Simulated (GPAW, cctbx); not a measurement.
# ZnSe under hydrostatic strain (PBE): the 111 structure factor

Question: how do the X-ray and electron structure factors of 111 follow the lattice constant, and does the bonding part keep its size?

ZnSe (F-43m, 8 atoms in the cube) is run at 7 fixed lattice constants; settings at the smallest: PBE, 600 eV, 7×7×7 k-points, Fermi–Dirac width 0.02 eV. All densities: GPAW, PBE, all-electron density rebuilt from PAW, static atoms, no spin–orbit coupling; “free” means superposed spherical PBE atoms. F and V are absolute values.

```csv
a (Å),d (Å),F free (e),F crystal (e),ΔF (e),V free (V),V crystal (V),Δρ at the bond midpoint (e/Å³)
5.5104,3.1814,154.93,155.29,+0.36,7.339,7.234,+0.10
5.5965,3.2311,155.51,155.84,+0.34,7.069,6.971,+0.10
5.6711,3.2742,155.99,156.31,+0.32,6.845,6.753,+0.09
5.7400,3.3140,156.43,156.73,+0.30,6.647,6.560,+0.09
5.8892,3.4001,157.34,157.60,+0.27,6.242,6.167,+0.08
5.9696,3.4466,157.81,158.06,+0.24,6.037,5.968,+0.08
```

**Problem.** Fit |V(111)| of the crystal against a and predict it at a = 5.8146 Å.

Take x = a − 5.7. Least squares by hand for |V| = A + B·x, n = 6: Σx = 0.17680, Σy = 39.6530, Σx² = 0.157576, Σxy = 0.7499. B = (nΣxy − ΣxΣy)/(nΣx² − (Σx)²) = -2.7467, A = (Σy − BΣx)/n = 6.6898. Residuals: +0.023, -0.003, -0.016, -0.020, -0.003, +0.019 V.

At x = 0.1146 the line gives 6.375 V.

A parabola through the same points has an x² coefficient of +0.7817 (r.m.s. residual 0.000, against 0.016 for the line) and gives 6.359 V.

The withheld run gives 6.360 V: the line misses by +0.015 and the parabola by -0.001 V, on a range of 1.266 V across the series. Its full row: a (Å) 5.8146, d (Å) 3.3571, F free (e) 156.89, F crystal (e) 157.17, ΔF (e) +0.28, V free (V) 6.440, V crystal (V) 6.360, Δρ at the bond midpoint (e/Å³) +0.09.

|V| falls by 0.158 V, or 2.4 %, for each per cent of expansion. The bonding part ΔF goes from +0.36 e at the smallest cell to +0.24 e at the largest, so it shrinks as the cell expands. In V it is worth -1.4 to -1.1 %.

Measured cost of this study's runs, whether or not they are used above (ZnSe), all on 1 thread of Intel Xeon at 2.80GHz (Skylake/Cascade Lake), shared host:

| program | run | level | atoms | k-mesh | cutoff | runs | wall time |
| --- | --- | --- | --- | --- | --- | --- | --- |
| GPAW | SCF and density | PBE | 2 | 7×7×7 | 600 eV | 7 | 35 to 50 s each |
| cctbx | structure factors | – | – | – | – | 7 | 1.2 to 1.9 s each |

Each time is that of one step. Some steps read the files of earlier runs, which need not all be listed here.

[Logs are printed without paths, hosts, clocks, repeated set-up lines and the standing remarks that a program may print on its own settings, such as how far it seeks lower states.]
